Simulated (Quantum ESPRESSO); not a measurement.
# AlN (F-43m): third-order response

Aim: Raman and infrared lines of AlN (F-43m).

Method: DFT LDA, scalar-relativistic, plane waves, PseudoDojo norm-conserving pseudopotentials, in Quantum ESPRESSO 8.0 development, patched.

### Step 1. The structure

Symmetry: F-43m, No. 216, cubic system. The conventional cell has a = 4.368 Å, b = 4.368 Å, c = 4.368 Å, α = 90.00°, β = 90.00°, γ = 90.00°. Nearest to Al lie 4 N at 1.89 Å. Nearest to N lie 4 Al at 1.89 Å. Farther neighbours and most contacts between anions are not listed.

### Step 2. A probe with smearing

A cheap run with smearing and empty bands tells whether the crystal has a gap, which decides between fixed occupations and smearing later on.

Contents of probe.in:

```
&control
   calculation = 'scf'
   prefix = 'x'
   outdir = './tmp'
   pseudo_dir = './pseudo'
   tprnfor = .true.
   tstress = .true.
   verbosity = 'high'
/
&system
   ibrav = 2
   celldm(1) = 8.25429937
   nat = 2
   ntyp = 2
   ecutwfc = 84.0
   occupations = 'smearing'
   smearing = 'gaussian'
   degauss = 0.01
/
&electrons
   conv_thr = 1.0d-07
   mixing_beta = 0.7
   electron_maxstep = 100
/
ATOMIC_SPECIES
 Al     26.9815  Al.upf
 N      14.0070  N.upf
ATOMIC_POSITIONS crystal
 Al     0.000000000   0.000000000   0.000000000
 N      0.750000000   0.750000000   0.750000000
K_POINTS automatic
 8 8 8 0 0 0
```

Command:

```
> OMP_NUM_THREADS=1 mpirun -n 4 pw.x -nk 4 -in probe.in > probe.out
```

Output:

```text
[banners, grids, parts of the stress and lines that vanish by symmetry left out]
Program PWSCF v.8.0dev
     bravais-lattice index     =            2
     lattice parameter (alat)  =       8.2543  a.u.
[...]
kinetic-energy cutoff     =      84.0000  Ry
     charge density cutoff     =     336.0000  Ry
     scf convergence threshold =      1.0E-07
[...]
Exchange-correlation= SLA-PW-NOGX-NOGC
                           (   1   4   0   0   0   0   0)
[...]
24 Sym. Ops. (no inversion) found
[...]
(     0          1          0      )
                  (     0          0          1      )
[...]
(  0.0000000  1.0000000  0.0000000 )
                  (  0.0000000  0.0000000  1.0000000 )
[...]
(     1          0         -1      )
                  (     0          0         -1      )
[...]
(  0.0000000  1.0000000  0.0000000 )
[...]
(    -1          0          1      )
                  (    -1          0          0      )
[...]
(  0.0000000  0.0000000  1.0000000 )
                  (  0.0000000 -1.0000000  0.0000000 )
[...]
number of k points=    29  Gaussian smearing, width (Ry)=  0.0100
[...]
End of self-consistent calculation
[...]
the Fermi energy is     9.0377 ev
!    total energy              =     -25.68364344 Ry
[...]
convergence has been achieved in   8 iterations
[...]
atom    1 type  1   force =    -0.00000000   -0.00000000    0.00000000
     atom    2 type  2   force =     0.00000000    0.00000000   -0.00000000
[...]
Total force =     0.000000     Total SCF correction =     0.000000
[...]
total   stress  (Ry/bohr**3)                   (kbar)     P=      -47.94
[...]
XML data file, charge density, pseudopotentials, collected wavefunctions

   JOB DONE.
```

Wall time 4.9 s (4 MPI ranks of Intel Xeon at 2.70GHz, shared host); 18 s of CPU time.

Numbers from this step:

| Property | Result |
| --- | --- |
| volume per atom | 10.42 Å³ |
| pressure | -4.794 GPa |
| gap on the k-mesh | 3.260 eV |

A gap of 3.3 eV opens on this mesh, so the crystal is taken as an insulator; the start stands at -4.8 GPa.

### Step 3. Relaxing the cell and atoms

The relaxation runs at a cutoff a fifth above that of the response, since stress converges more slowly with the basis than frequencies do. Forces and stress are brought to rest with tight thresholds.

Contents of relax.in:

```
&control
   calculation = 'vc-relax'
   prefix = 'x'
   outdir = './tmp'
   pseudo_dir = './pseudo'
   tprnfor = .true.
   tstress = .true.
   forc_conv_thr = 2.0d-05
   etot_conv_thr = 1.0d-07
   nstep = 40
/
&system
   ibrav = 2
   celldm(1) = 8.25429937
   nat = 2
   ntyp = 2
   ecutwfc = 101
   occupations = 'fixed'
   nbnd = 6
/
&electrons
   conv_thr = 1.0d-11
   mixing_beta = 0.7
   electron_maxstep = 100
/
&ions
/
&cell
   press_conv_thr = 0.2
/
ATOMIC_SPECIES
 Al     26.9815  Al.upf
 N      14.0070  N.upf
ATOMIC_POSITIONS crystal
 Al     0.000000000   0.000000000   0.000000000
 N      0.750000000   0.750000000   0.750000000
K_POINTS automatic
 8 8 8 0 0 0
```

Command:

```
> OMP_NUM_THREADS=1 mpirun -n 4 pw.x -nk 4 -in relax.in > relax.out
```

Output:

```text
[banners, grids, parts of the stress and lines that vanish by symmetry left out]
[banner, memory and clock lines left out]
Program PWSCF v.8.0dev

[...]
kinetic-energy cutoff     =     101.0000  Ry
     charge density cutoff     =     404.0000  Ry
     scf convergence threshold =      1.0E-11
[...]
energy convergence thresh.=      1.0E-07
     force convergence thresh. =      2.0E-05
     press convergence thresh. =      2.0E-01
     Exchange-correlation= SLA-PW-NOGX-NOGC
                           (   1   4   0   0   0   0   0)
[...]
24 Sym. Ops. (no inversion) found
[...]
number of k points=    29
[...]
c_bands: 1 eigenvalues not converged on the other pools
[...]
End of self-consistent calculation
[...]
highest occupied, lowest unoccupied level (ev):     6.6468    9.9053
!    total energy              =     -25.68367886 Ry
[...]
convergence has been achieved in  14 iterations
[...]
atom    1 type  1   force =     0.00000000    0.00000000    0.00000000
     atom    2 type  2   force =     0.00000000    0.00000000    0.00000000
     Total force =     0.000000     Total SCF correction =     0.000000
[...]
total   stress  (Ry/bohr**3)                   (kbar)     P=      -48.35
[...]
number of bfgs steps    =   0
[...]
CELL_PARAMETERS (alat=  8.25429937)
[...]
ATOMIC_POSITIONS (crystal)
Al               0.0000000000        0.0000000000        0.0000000000
N                0.7500000000        0.7500000000        0.7500000000
[...]
New effective cutoffs (rho, wfc):  409.99  102.67
[...]
End of self-consistent calculation
[...]
highest occupied, lowest unoccupied level (ev):     6.9046   10.1754
!    total energy              =     -25.68424014 Ry
[...]
convergence has been achieved in   9 iterations
[...]
atom    1 type  1   force =     0.00000000    0.00000000    0.00000000
     atom    2 type  2   force =     0.00000000    0.00000000   -0.00000000
     Total force =     0.000000     Total SCF correction =     0.000000
[...]
total   stress  (Ry/bohr**3)                   (kbar)     P=        1.33
[...]
number of bfgs steps    =   1
[...]
CELL_PARAMETERS (alat=  8.25429937)
[...]
ATOMIC_POSITIONS (crystal)
Al              -0.0000000000        0.0000000000        0.0000000000
N                0.7500000000        0.7500000000        0.7500000000
[...]
New effective cutoffs (rho, wfc):  409.81  102.63
[...]
End of self-consistent calculation
[...]
highest occupied, lowest unoccupied level (ev):     6.8977   10.1682
!    total energy              =     -25.68424053 Ry
[...]
convergence has been achieved in   9 iterations
[...]
atom    1 type  1   force =     0.00000000    0.00000000    0.00000000
     atom    2 type  2   force =     0.00000000    0.00000000    0.00000000
     Total force =     0.000000     Total SCF correction =     0.000000
[...]
total   stress  (Ry/bohr**3)                   (kbar)     P=       -0.05
[...]
number of bfgs steps    =   2
[...]
small trust_radius: resetting bfgs history
[...]
CELL_PARAMETERS (alat=  8.25429937)
[...]
ATOMIC_POSITIONS (crystal)
Al              -0.0000000000        0.0000000000        0.0000000000
N                0.7500000000        0.7500000000        0.7500000000
[...]
New effective cutoffs (rho, wfc):  409.82  102.63
[...]
End of self-consistent calculation
[...]
highest occupied, lowest unoccupied level (ev):     6.8980   10.1685
!    total energy              =     -25.68424053 Ry
[...]
convergence has been achieved in   6 iterations
[...]
atom    1 type  1   force =     0.00000000   -0.00000000    0.00000000
     atom    2 type  2   force =     0.00000000    0.00000000   -0.00000000
     Total force =     0.000000     Total SCF correction =     0.000000
[...]
total   stress  (Ry/bohr**3)                   (kbar)     P=        0.00
[...]
bfgs converged in   4 scf cycles and   3 bfgs steps
[...]
End of BFGS Geometry Optimization
     Final enthalpy           =     -25.6842405333 Ry
     File ./tmp/x.bfgs deleted, as requested
[...]
CELL_PARAMETERS (alat=  8.25429937)
[...]
ATOMIC_POSITIONS (crystal)
Al              -0.0000000000        0.0000000000        0.0000000000
N                0.7500000000        0.7500000000        0.7500000000
[...]
Final scf calculation at the relaxed structure.
[...]
kinetic-energy cutoff     =     101.0000  Ry
     charge density cutoff     =     404.0000  Ry
     scf convergence threshold =      1.0E-13
[...]
press convergence thresh. =      2.0E-01
     Exchange-correlation= SLA-PW-NOGX-NOGC
                           (   1   4   0   0   0   0   0)
[...]
24 Sym. Ops. (no inversion) found
[...]
number of k points=    29
[...]
c_bands: 1 eigenvalues not converged on the other pools
[...]
End of self-consistent calculation
[...]
highest occupied, lowest unoccupied level (ev):     6.8980   10.1685
!    total energy              =     -25.68423497 Ry
[...]
convergence has been achieved in  17 iterations
[...]
atom    1 type  1   force =     0.00000000    0.00000000    0.00000000
     atom    2 type  2   force =     0.00000000   -0.00000000    0.00000000
     Total force =     0.000000     Total SCF correction =     0.000000
[...]
total   stress  (Ry/bohr**3)                   (kbar)     P=        0.02
[...]
XML data file, charge density, pseudopotentials, collected wavefunctions
```

Elapsed: 18 s, on 4 MPI ranks.

Relaxation path:

```tsv
step	energy less that of the first step (eV)	largest force (eV/Å)	pressure (GPa)	volume (Å³)
1	0.0000	0.0000	-4.83	20.83
2	-0.0076	0.0000	0.13	20.33
3	-0.0076	0.0000	-0.01	20.34
4	-0.0076	0.0000	0.00	20.34
5	-0.0076	0.0000	0.00	20.34
```

```tsv
conventional cell, symmetrised	before	after	change
a (Å)	4.368	4.333	-0.8 %
b (Å)	4.368	4.333	-0.8 %
c (Å)	4.368	4.333	-0.8 %
volume (Å³/atom)	10.42	10.17	-2.4 %
```

Final coordinates:

```
Al N
1.0
    -2.16650    0.00000    2.16650
     0.00000    2.16650    2.16650
    -2.16650    2.16650    0.00000
Al N
1 1
Direct
  0.00000 0.00000 0.00000
  0.75000 0.75000 0.75000
```

The last row of the table of steps is pw.x's closing run on a basis chosen anew for the final cell, so its energy can jump.

This step gave:

| Item | Value |
| --- | --- |
| volume per atom | 10.17 Å³ |
| pressure | 0.002 GPa |
| gap on the k-mesh | 3.271 eV |

The volume changes by -2.4 % from the cell with which this run began.

### Step 4. Self-consistent run for the response

The response is built on this ground state, so it is converged far tighter than an energy would need. With a gap, occupations are fixed, which also allows the response to an electric field.

Contents of scf.in:

```
&control
   calculation = 'scf'
   prefix = 'x'
   outdir = './tmp'
   pseudo_dir = './pseudo'
   tprnfor = .true.
   tstress = .true.
/
&system
   ibrav = 2
   celldm(1) = 8.18818813
   nat = 2
   ntyp = 2
   ecutwfc = 84.0
   occupations = 'fixed'
   nbnd = 6
/
&electrons
   conv_thr = 1.0d-12
   mixing_beta = 0.7
   electron_maxstep = 100
/
ATOMIC_SPECIES
 Al     26.9815  Al.upf
 N      14.0070  N.upf
ATOMIC_POSITIONS crystal
 Al     0.000000000   0.000000000   0.000000000
 N      0.750000000   0.750000000   0.750000000
K_POINTS automatic
 8 8 8 0 0 0
```

Command:

```
> OMP_NUM_THREADS=1 mpirun -n 4 pw.x -nk 4 -in scf.in > scf.out
```

Output:

```text
[banners, grids, parts of the stress and lines that vanish by symmetry left out]
[banner, memory and clock lines left out]
Program PWSCF v.8.0dev

[...]
kinetic-energy cutoff     =      84.0000  Ry
     charge density cutoff     =     336.0000  Ry
     scf convergence threshold =      1.0E-12
[...]
Exchange-correlation= SLA-PW-NOGX-NOGC
                           (   1   4   0   0   0   0   0)
[...]
24 Sym. Ops. (no inversion) found
[...]
number of k points=    29
[...]
End of self-consistent calculation
[...]
highest occupied, lowest unoccupied level (ev):     6.8981   10.1686
!    total energy              =     -25.68419865 Ry
[...]
convergence has been achieved in  13 iterations
[...]
atom    1 type  1   force =     0.00000000    0.00000000    0.00000000
     atom    2 type  2   force =     0.00000000    0.00000000    0.00000000
     Total force =     0.000000     Total SCF correction =     0.000000
[...]
total   stress  (Ry/bohr**3)                   (kbar)     P=        0.12
[...]
XML data file, charge density, pseudopotentials, collected wavefunctions
```

Run time: 5.5 s. Hardware: 4 MPI ranks; 21 s of CPU time.

This step gave:

| Item | Value |
| --- | --- |
| pressure | 0.01200 GPa |
| gap on the k-mesh | 3.270 eV |

The cell stands at 0.012 GPa, close enough for phonons.

(Part 1 of 3 ends here.)

[Host names and launcher messages were left out of these logs when they were recorded.]

[Logs are printed without paths, hosts, clocks, repeated set-up lines and the standing remarks that a program may print on its own settings, such as how far it seeks lower states.]

[Hosts, paths, dates, database ids (printed as entryN), source tags and the programs' standing remarks are cut or masked in the printed files.]
